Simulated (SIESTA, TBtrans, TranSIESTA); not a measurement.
# Green-function transport: 1 layer of Mo in W(100), on the host's in-plane sites, first of a series

How does the conductance change along a series of junctions, the first being 1 layer of Mo in W(100), on the host's in-plane sites? The current runs along the third cell vector; the first and last atoms are layers of the leads.

Calculated with SIESTA 5.4.2, TranSIESTA 5.4.2 and TBtrans 5.4.2; LDA, numerical atomic orbitals (DZP), PseudoDojo norm-conserving files converted to PSML; Green functions with half-infinite leads, in the first sound run; inputs show where later runs differ.

Report form: the programs' logs are mostly left out.

**1. The structure**

The cell holds 14 atoms: 13 W and 1 Mo. Cell: a = 3.180 Å, b = 3.180 Å, c = 22.230 Å, α = 90.0°, β = 90.0°, γ = 90.0°. Regions: left electrode layer, 4 atoms (4 W); scattering region, 6 atoms (5 W and 1 Mo); right electrode layer, 4 atoms (4 W). The structure's axis is c.

Coordinates:

```xyz
14
Lattice="3.1800 0.0000 0.0000 0.0000 3.1800 0.0000 0.0000 0.0000 22.2302" Properties=species:S:1:pos:R:3 pbc="T T T"
W     0.0000    0.0000    0.7950
W     1.5900    1.5900    2.3850
W     0.0000    0.0000    3.9750
W     1.5900    1.5900    5.5650
W     0.0000    0.0000    7.1550
W     1.5900    1.5900    8.7450
Mo    0.0000    0.0000   10.3201
W     1.5900    1.5900   11.8952
W     0.0000    0.0000   13.4852
W     1.5900    1.5900   15.0752
W     0.0000    0.0000   16.6652
W     1.5900    1.5900   18.2552
W     0.0000    0.0000   19.8452
W     1.5900    1.5900   21.4352
```

**2. Bulk run of the lead**

The half-infinite leads enter through self-energies, which come from the Hamiltonian of one bulk principal layer. This run also gives the lead's Fermi level, to which the junction is matched.

ELEC.fdf reads:

```
SystemLabel ELEC
NumberOfAtoms 4
NumberOfSpecies 2
%block ChemicalSpeciesLabel
  1 74 W
  2 42 Mo
%endblock ChemicalSpeciesLabel
LatticeConstant 1.0 Ang
%block LatticeVectors
  3.180000 0.000000 0.000000
  0.000000 3.180000 0.000000
  0.000000 0.000000 6.360000
%endblock LatticeVectors
AtomicCoordinatesFormat Ang
%block AtomicCoordinatesAndAtomicSpecies
  0.000000 0.000000 0.795000 1
  1.590000 1.590000 2.385000 1
  0.000000 0.000000 3.975000 1
  1.590000 1.590000 5.565000 1
%endblock AtomicCoordinatesAndAtomicSpecies
XC.Functional LDA
XC.Authors PW92
PAO.BasisSize DZP
PAO.EnergyShift 0.01 Ry
PAO.SplitNorm 0.15
Mesh.Cutoff 300 Ry
ElectronicTemperature 300 K
Spin non-polarized
MaxSCFIterations 200
SCF.MustConverge true
SCF.DM.Tolerance 0.0001
SCF.H.Tolerance 0.001 eV
SCF.Mixer.Method Pulay
SCF.Mixer.Weight 0.05
SCF.Mixer.History 10
WriteMullikenPop 1
%block kgrid.MonkhorstPack
  8 0 0 0.0
  0 8 0 0.0
  0 0 16 0.0
%endblock kgrid.MonkhorstPack
Diag.ParallelOverK true
TS.HS.Save true
TS.DE.Save true
```

The run is started by

```
OMP_NUM_THREADS=1 mpirun -n 4 siesta ELEC.fdf > s0.lead.out
```

Elapsed: 14 s, on 4 MPI ranks of Intel Xeon Platinum 8375C at 2.90GHz (Ice Lake), shared host; peak memory 0.76 GiB.

Numbers from this step:

```
free energy                                    : -8260.5745 eV
Fermi energy                                   : -3.148 eV
orbitals                                       : 76
largest coupling past the next principal layer : 0 eV
```

SIESTA lists orbital radii in bohr. The longest on the lead's atoms, 6.64 bohr, is 3.51 Å, so two such orbitals overlap up to 7.03 Å; the nearest atoms of layers two apart are 8.26 Å apart. The projectors of the pseudopotentials let the Hamiltonian reach a little farther than the overlap.

The open system couples each principal layer to its neighbours alone. The stored Hamiltonian has no element past the next layer.

**3. Self-consistent junction, 0 V, 14 atoms, case layers 1**

This step: LDA, numerical atomic orbitals (DZP), PseudoDojo norm-conserving files converted to PSML; open system by non-equilibrium Green functions (TranSIESTA 5.4.2).

Now the junction itself. A periodic cycle gives a start, then the density is found from Green functions with open boundaries, summed on a complex contour that starts below the deepest valence shell.

DEV.fdf reads:

```
SystemLabel DEV
NumberOfAtoms 14
NumberOfSpecies 2
%block ChemicalSpeciesLabel
  1 74 W
  2 42 Mo
%endblock ChemicalSpeciesLabel
LatticeConstant 1.0 Ang
%block LatticeVectors
  3.180000 0.000000 0.000000
  0.000000 3.180000 0.000000
  0.000000 0.000000 22.230188
%endblock LatticeVectors
AtomicCoordinatesFormat Ang
%block AtomicCoordinatesAndAtomicSpecies
  0.000000 0.000000 0.795000 1
  1.590000 1.590000 2.385000 1
  0.000000 0.000000 3.975000 1
  1.590000 1.590000 5.565000 1
  0.000000 0.000000 7.155000 1
  1.590000 1.590000 8.745000 1
  0.000000 0.000000 10.320094 2
  1.590000 1.590000 11.895188 1
  0.000000 0.000000 13.485188 1
  1.590000 1.590000 15.075188 1
  0.000000 0.000000 16.665188 1
  1.590000 1.590000 18.255188 1
  0.000000 0.000000 19.845188 1
  1.590000 1.590000 21.435188 1
%endblock AtomicCoordinatesAndAtomicSpecies
XC.Functional LDA
XC.Authors PW92
PAO.BasisSize DZP
PAO.EnergyShift 0.01 Ry
PAO.SplitNorm 0.15
Mesh.Cutoff 300 Ry
ElectronicTemperature 300 K
Spin non-polarized
MaxSCFIterations 200
SCF.MustConverge true
SCF.DM.Tolerance 0.002
SCF.H.Tolerance 0.03 eV
TS.SCF.DM.Tolerance 0.0001
TS.SCF.H.Tolerance 2.205e-04 Ry
SCF.Mixer.Method Pulay
SCF.Mixer.Weight 0.05
SCF.Mixer.History 10
WriteMullikenPop 1
%block kgrid.MonkhorstPack
  8 0 0 0.0
  0 8 0 0.0
  0 0 3 0.0
%endblock kgrid.MonkhorstPack
%block TS.Elecs
  Left
  Right
%endblock TS.Elecs
%block TS.Elec.Left
  HS ELEC.TSHS
  DM-init bulk
  chemical-potential Left
  semi-inf-direction -A3
  electrode-position 1
  bulk true
  Eta 0.0001 eV
  Out-of-core true
  tbt.Out-of-core false
%endblock TS.Elec.Left
%block TS.Elec.Right
  HS ELEC.TSHS
  DM-init bulk
  chemical-potential Right
  semi-inf-direction +A3
  electrode-position end -1
  bulk true
  Eta 0.0001 eV
  Out-of-core true
  tbt.Out-of-core false
%endblock TS.Elec.Right
%block TS.ChemPots
  Left
  Right
%endblock TS.ChemPots
%block TS.ChemPot.Left
  mu V/2
  contour.eq
    begin
      C-Left
      T-Left
    end
%endblock TS.ChemPot.Left
%block TS.Contour.C-Left
  part circle
  from -100.0 eV + V/2 to -10 kT + V/2
  points 40
  method g-legendre
%endblock TS.Contour.C-Left
%block TS.Contour.T-Left
  part tail
  from prev to inf
  points 10
  method g-fermi
%endblock TS.Contour.T-Left
%block TS.ChemPot.Right
  mu -V/2
  contour.eq
    begin
      C-Right
      T-Right
    end
%endblock TS.ChemPot.Right
%block TS.Contour.C-Right
  part circle
  from -100.0 eV - V/2 to -10 kT - V/2
  points 40
  method g-legendre
%endblock TS.Contour.C-Right
%block TS.Contour.T-Right
  part tail
  from prev to inf
  points 10
  method g-fermi
%endblock TS.Contour.T-Right
TS.Elecs.Neglect.Principal true
TS.Contours.Eq.Pole 2.5 eV
%block TS.Contours.nEq
  neq
%endblock TS.Contours.nEq
%block TS.Contour.nEq.neq
  part line
  from -|V|/2 - 5 kT to |V|/2 + 5 kT
  delta 0.02 eV
  method mid-rule
%endblock TS.Contour.nEq.neq
Diag.ParallelOverK true
SaveElectrostaticPotential true
DM.UseSaveDM true
SolutionMethod transiesta
TS.Voltage 0 eV
TS.SCF.dQ.Converge false
TS.Contours.nEq.Eta 0.005 eV
```

The run is started by

```
OMP_NUM_THREADS=1 mpirun -n 4 siesta DEV.fdf > s0.scf0.out
```

The job ended after 2 min (4 MPI ranks; peak memory 1.1 GiB).

Numbers from this step:

| Item | Value |
| --- | --- |
| orbitals | 266 |
| excess charge of the open region | 0.00101 e |

The open region is not held to a fixed charge; it ends 0.0010 electron over neutrality, which is small.

**4. T(E) at 0 V, 14 atoms, case layers 1**

This step: LDA, numerical atomic orbitals (DZP), PseudoDojo norm-conserving files converted to PSML; open system by non-equilibrium Green functions (TBtrans 5.4.2).

With the Hamiltonian fixed, the transmission follows on an energy grid along the real axis; no further self-consistency is needed.

TBT.fdf reads:

```
TS.Voltage 0 eV
%block TBT.k
  16 0 0 0.0
  0 16 0 0.0
  0 0 1 0.0
%endblock TBT.k
%block TBT.Contour.line
  from -1.02 eV to 1.02 eV
  delta 0.04 eV
  method mid-rule
%endblock TBT.Contour.line
TBT.T.Bulk true
TBT.DOS.Gf true
TBT.T.Eig 0
TBT.Elecs.Eta 0.0001 eV
%include DEV.fdf
```

The run is started by

```
OMP_NUM_THREADS=1 mpirun -n 4 tbtrans TBT.fdf > s0.tbt0.out
```

The job ended after 67 s (4 MPI ranks; peak memory 0.22 GiB).

Numbers from this step:

* transmission at the Fermi level: 1.297
* open channels of the lead: 1.351
* conductance: 1.303 G₀
* conductance per area: 9.99e14 S/m²

One spin. Table of transmission by energy, zero at the Fermi level:

```csv
energy (eV),transmission
-1.000,1.31
-0.920,1.33
-0.800,1.20
-0.720,1.17
-0.600,1.23
-0.520,1.17
-0.440,1.08
-0.320,1.13
-0.240,1.18
-0.160,1.15
-0.040,1.27
0.000,1.30
0.040,1.37
0.160,1.38
0.240,1.56
0.320,1.61
0.440,1.86
0.520,1.95
0.600,1.92
0.720,2.12
0.800,2.10
0.920,2.13
1.000,2.35
```

At the mean Fermi level; k in fractions of b1, b2. Transmission by k, the first 40 of 130 rows:

```csv
k1,k2,weight,t
-0.4375,0,0.007812,3.674
-0.375,0,0.007812,2
-0.3125,0,0.007812,2.976
-0.25,0,0.007812,1.976
-0.1875,0,0.007812,1.969
-0.125,0,0.007812,3.764
-0.0625,0,0.007812,3.916
0,0,0.003906,3.926
0.5,0,0.003906,3.863
-0.4375,0.0625,0.007812,3.746
-0.375,0.0625,0.007812,1.993
-0.3125,0.0625,0.007812,1.986
-0.25,0.0625,0.007812,1.976
-0.1875,0.0625,0.007812,1.973
-0.125,0.0625,0.007812,3.809
-0.0625,0.0625,0.007812,3.917
0,0.0625,0.007812,3.916
0.0625,0.0625,0.007812,3.917
0.125,0.0625,0.007812,3.809
0.1875,0.0625,0.007812,1.973
0.25,0.0625,0.007812,1.976
0.3125,0.0625,0.007812,1.986
0.375,0.0625,0.007812,1.993
0.4375,0.0625,0.007812,3.746
0.5,0.0625,0.007812,3.885
-0.4375,0.125,0.007812,0.9764
-0.375,0.125,0.007812,0.827
-0.3125,0.125,0.007812,0.9999
-0.25,0.125,0.007812,0.9976
-0.1875,0.125,0.007812,1.972
-0.125,0.125,0.007812,1.972
-0.0625,0.125,0.007812,3.809
0,0.125,0.007812,3.764
0.0625,0.125,0.007812,3.809
0.125,0.125,0.007812,1.972
0.1875,0.125,0.007812,1.972
0.25,0.125,0.007812,0.9976
0.3125,0.125,0.007812,0.9999
0.375,0.125,0.007812,0.827
0.4375,0.125,0.007812,0.9764
```

Mulliken DOS an atom, one spin over height of the atomic layer and energy from the Fermi level.

Ten even steps from '_' (0.13 states/eV) to '@' (0.70 states/eV), each cell a mean:
```
++++**++==++
====++==--==
--------::--
--------::--
====++======
++++++++==++
==++++++====
--------::--
========--==
::::::::..::
....::......
............
____________
____________
____________
..........__
____________
____..______
..::::::::..
##**@@**%%--
____..______
____________
```
Columns: height of the atomic layer (Å) from 7.16 to 15.1; rows upwards: energy from the Fermi level (eV) from -1 to 1.

One spin. Open channels of the lead against energy, zero at the Fermi level:

energy (eV), open channels of the lead and a bar from the least value:
```
   -1.000       1.35 #####
   -0.920       1.40 ######
   -0.800       1.29 ####
   -0.720       1.24 ###
   -0.600       1.30 ####
   -0.520       1.26 ###
   -0.440       1.10 
   -0.320       1.16 #
   -0.240       1.24 ###
   -0.160       1.18 ##
   -0.040       1.32 #####
    0.000       1.35 #####
    0.040       1.44 #######
    0.160       1.46 ########
    0.240       1.63 ############
    0.320       1.69 #############
    0.440       1.98 ###################
    0.520       2.04 ####################
    0.600       1.98 ###################
    0.720       2.21 ########################
    0.800       2.19 ########################
    0.920       2.25 #########################
    1.000       2.48 ##############################
```

One spin; device region. Density of states, device against energy, zero at the Fermi level; read off at these points:

energy (eV), density of states, device (states/eV) and a bar from the least value:
```
   -1.000       0.97 #
   -0.920       1.17 ##
   -0.800       6.16 ##############################
   -0.720       0.92 
   -0.680       2.40 #########
   -0.600       1.13 #
   -0.520       1.10 #
   -0.440       0.88 
   -0.320       0.86 
   -0.240       1.19 ##
   -0.160       0.94 
   -0.040       1.29 ##
    0.000       1.34 ###
    0.040       1.54 ####
    0.160       1.44 ###
    0.240       2.91 ############
    0.320       1.59 ####
    0.440       2.63 ##########
    0.520       2.62 ##########
    0.560       2.79 ###########
    0.600       2.50 #########
    0.720       2.01 #######
    0.800       2.02 #######
    0.920       2.98 ############
    1.000       2.58 ##########
```

The conductance is 1.30 G0. By hand: With G0 = 2e²/h = 77.48 µS, G = 1.30 × 77.48 µS = 101 µS, a resistance of 9.90 kΩ a cell. Per area that is a resistance of 0.00100 Ω µm², or 0.0434 fΩ m² once the contact resistance of the lead's 1.363 channels (thermal mean) is taken off.

**5. The junction at zero bias, 14 atoms, case layers 2**

This step: LDA, numerical atomic orbitals (DZP), PseudoDojo norm-conserving files converted to PSML; open system by non-equilibrium Green functions (TranSIESTA 5.4.2).

System of this step: 2 layers of Mo in W(100), on the host's in-plane sites. The cell holds 14 atoms: 12 W and 2 Mo. Cell: a = 3.180 Å, b = 3.180 Å, c = 22.200 Å, α = 90.0°, β = 90.0°, γ = 90.0°. Regions: left electrode layer, 4 atoms (4 W); scattering region, 6 atoms (4 W and 2 Mo); right electrode layer, 4 atoms (4 W). The structure's axis is c.

Changed here: layers 2.

Edit DEV.fdf of step 3 so:

```diff
@@ -11,3 +11,3 @@
   0.000000 3.180000 0.000000
-  0.000000 0.000000 22.230188
+  0.000000 0.000000 22.200377
 %endblock LatticeVectors
@@ -22,9 +22,9 @@
   0.000000 0.000000 10.320094 2
-  1.590000 1.590000 11.895188 1
-  0.000000 0.000000 13.485188 1
-  1.590000 1.590000 15.075188 1
-  0.000000 0.000000 16.665188 1
-  1.590000 1.590000 18.255188 1
-  0.000000 0.000000 19.845188 1
-  1.590000 1.590000 21.435188 1
+  1.590000 1.590000 11.880282 2
+  0.000000 0.000000 13.455377 1
+  1.590000 1.590000 15.045377 1
+  0.000000 0.000000 16.635377 1
+  1.590000 1.590000 18.225377 1
+  0.000000 0.000000 19.815377 1
+  1.590000 1.590000 21.405377 1
 %endblock AtomicCoordinatesAndAtomicSpecies
```

The run is started by

```
OMP_NUM_THREADS=1 mpirun -n 4 siesta DEV.fdf > s1.scf0.out
```

Elapsed: 2.6 min, on 4 MPI ranks; peak memory 1.1 GiB.

The open region is not held to a fixed charge; it ends 6.6e-4 electron over neutrality, which is small.

**6. T(E) at 0 V, 14 atoms, case layers 2**

This step: LDA, numerical atomic orbitals (DZP), PseudoDojo norm-conserving files converted to PSML; open system by non-equilibrium Green functions (TBtrans 5.4.2).

TBT.fdf is that of step 4.

The run is started by

```
OMP_NUM_THREADS=1 mpirun -n 4 tbtrans TBT.fdf > s1.tbt0.out
```

It took 66 s on 4 MPI ranks; peak memory 0.22 GiB.

One spin. Table of transmission by energy, zero at the Fermi level:

energy (eV), transmission and a bar from the least value:
```
   -1.000       1.25 #####
   -0.920       1.26 #####
   -0.880       1.21 ####
   -0.800       1.16 ###
   -0.720       1.10 #
   -0.640       1.17 ###
   -0.600       1.17 ###
   -0.520       1.13 ##
   -0.440       1.05 
   -0.360       1.08 #
   -0.320       1.10 #
   -0.240       1.13 ##
   -0.160       1.13 ##
   -0.120       1.12 ##
   -0.040       1.23 #####
    0.000       1.25 #####
    0.040       1.31 #######
    0.120       1.32 #######
    0.160       1.34 #######
    0.240       1.53 ############
    0.320       1.56 #############
    0.360       1.61 ##############
    0.440       1.77 ##################
    0.520       1.88 #####################
    0.600       1.87 #####################
    0.640       1.91 ######################
    0.720       2.05 ##########################
    0.800       2.02 #########################
    0.880       2.03 #########################
    0.920       2.01 #########################
    1.000       2.22 ##############################
```

The conductance is 1.26 G0, 3.6 % under that of the case layers 1. Per area that is a resistance of 0.00104 Ω µm², or 0.0810 fΩ m² once the contact resistance of the lead's 1.363 channels (thermal mean) is taken off.

**7. Self-consistent junction, 0 V, 16 atoms, case layers 3**

This step: LDA, numerical atomic orbitals (DZP), PseudoDojo norm-conserving files converted to PSML; open system by non-equilibrium Green functions (TranSIESTA 5.4.2).

System of this step: 3 layers of Mo in W(100), on the host's in-plane sites. The cell holds 16 atoms: 13 W and 3 Mo. Its edges and angles: a = 3.180 Å, b = 3.180 Å, c = 25.351 Å, α = 90.0°, β = 90.0°, γ = 90.0°. Regions: left electrode layer, 4 atoms (4 W); scattering region, 8 atoms (5 W and 3 Mo); right electrode layer, 4 atoms (4 W). The structure's axis is c.

Changed here: layers 3.

Edit DEV.fdf of step 5 so:

```diff
@@ -1,3 +1,3 @@
 SystemLabel DEV
-NumberOfAtoms 14
+NumberOfAtoms 16
 NumberOfSpecies 2
@@ -11,3 +11,3 @@
   0.000000 3.180000 0.000000
-  0.000000 0.000000 22.200377
+  0.000000 0.000000 25.350565
 %endblock LatticeVectors
@@ -23,8 +23,10 @@
   1.590000 1.590000 11.880282 2
-  0.000000 0.000000 13.455377 1
-  1.590000 1.590000 15.045377 1
-  0.000000 0.000000 16.635377 1
-  1.590000 1.590000 18.225377 1
-  0.000000 0.000000 19.815377 1
-  1.590000 1.590000 21.405377 1
+  0.000000 0.000000 13.440471 2
+  1.590000 1.590000 15.015565 1
+  0.000000 0.000000 16.605565 1
+  1.590000 1.590000 18.195565 1
+  0.000000 0.000000 19.785565 1
+  1.590000 1.590000 21.375565 1
+  0.000000 0.000000 22.965565 1
+  1.590000 1.590000 24.555565 1
 %endblock AtomicCoordinatesAndAtomicSpecies
@@ -51,3 +53,3 @@
   0 8 0 0.0
-  0 0 3 0.0
+  0 0 2 0.0
 %endblock kgrid.MonkhorstPack
```

The run is started by

```
OMP_NUM_THREADS=1 mpirun -n 4 siesta DEV.fdf > s2.scf0.out
```

Run time: 2.8 min. Hardware: 4 MPI ranks; peak memory 1.1 GiB.

The open region is not held to a fixed charge; it ends 0.0011 electron over neutrality, which is small.

**8. Transmission at zero bias, 16 atoms, case layers 3**

This step: LDA, numerical atomic orbitals (DZP), PseudoDojo norm-conserving files converted to PSML; open system by non-equilibrium Green functions (TBtrans 5.4.2).

TBT.fdf is that of step 6.

The run is started by

```
OMP_NUM_THREADS=1 mpirun -n 4 tbtrans TBT.fdf > s2.tbt0.out
```

Wall time 59 s (4 MPI ranks); peak memory 0.22 GiB.

One spin. Table of transmission by energy, zero at the Fermi level:

```csv
energy (eV),transmission
-1.000,1.25
-0.920,1.25
-0.880,1.21
-0.800,1.15
-0.720,1.09
-0.640,1.15
-0.600,1.14
-0.520,1.10
-0.440,1.04
-0.360,1.06
-0.320,1.09
-0.240,1.09
-0.160,1.11
-0.120,1.09
-0.040,1.20
0.000,1.21
0.040,1.25
0.120,1.28
0.160,1.31
0.240,1.51
0.320,1.54
0.360,1.54
0.440,1.75
0.520,1.83
0.600,1.85
0.640,1.89
0.720,2.01
0.800,1.99
0.880,2.03
0.920,1.98
1.000,2.15
```

The conductance is 1.22 G0, 6.7 % under that of the case layers 1. Per area that is a resistance of 0.00107 Ω µm², or 0.115 fΩ m² once the contact resistance of the lead's 1.363 channels (thermal mean) is taken off.

**9. Self-consistent junction, 0 V, 16 atoms, case layers 4**

This step: LDA, numerical atomic orbitals (DZP), PseudoDojo norm-conserving files converted to PSML; open system by non-equilibrium Green functions (TranSIESTA 5.4.2).

System of this step: 4 layers of Mo in W(100), on the host's in-plane sites. The cell holds 16 atoms: 12 W and 4 Mo. Cell: a = 3.180 Å, b = 3.180 Å, c = 25.321 Å, α = 90.0°, β = 90.0°, γ = 90.0°. Regions: left electrode layer, 4 atoms (4 W); scattering region, 8 atoms (4 W and 4 Mo); right electrode layer, 4 atoms (4 W). The structure's axis is c.

Changed here: layers 4.

Edit DEV.fdf of step 7 so:

```diff
@@ -11,3 +11,3 @@
   0.000000 3.180000 0.000000
-  0.000000 0.000000 25.350565
+  0.000000 0.000000 25.320753
 %endblock LatticeVectors
@@ -24,9 +24,9 @@
   0.000000 0.000000 13.440471 2
-  1.590000 1.590000 15.015565 1
-  0.000000 0.000000 16.605565 1
-  1.590000 1.590000 18.195565 1
-  0.000000 0.000000 19.785565 1
-  1.590000 1.590000 21.375565 1
-  0.000000 0.000000 22.965565 1
-  1.590000 1.590000 24.555565 1
+  1.590000 1.590000 15.000659 2
+  0.000000 0.000000 16.575753 1
+  1.590000 1.590000 18.165753 1
+  0.000000 0.000000 19.755753 1
+  1.590000 1.590000 21.345753 1
+  0.000000 0.000000 22.935753 1
+  1.590000 1.590000 24.525753 1
 %endblock AtomicCoordinatesAndAtomicSpecies
```

The run is started by

```
OMP_NUM_THREADS=1 mpirun -n 4 siesta DEV.fdf > s3.scf0.out
```

Run time: 3 min. Hardware: 4 MPI ranks; peak memory 1.1 GiB.

The open region is not held to a fixed charge; it ends 0.0011 electron over neutrality, which is small.

(Continued in part 2 of 2.)

[Logs are printed without paths, hosts, clocks, repeated set-up lines and the standing remarks that a program may print on its own settings, such as how far it seeks lower states.]

[Hosts, paths, dates, database ids (printed as entryN), source tags and the programs' standing remarks are cut or masked in the printed files.]
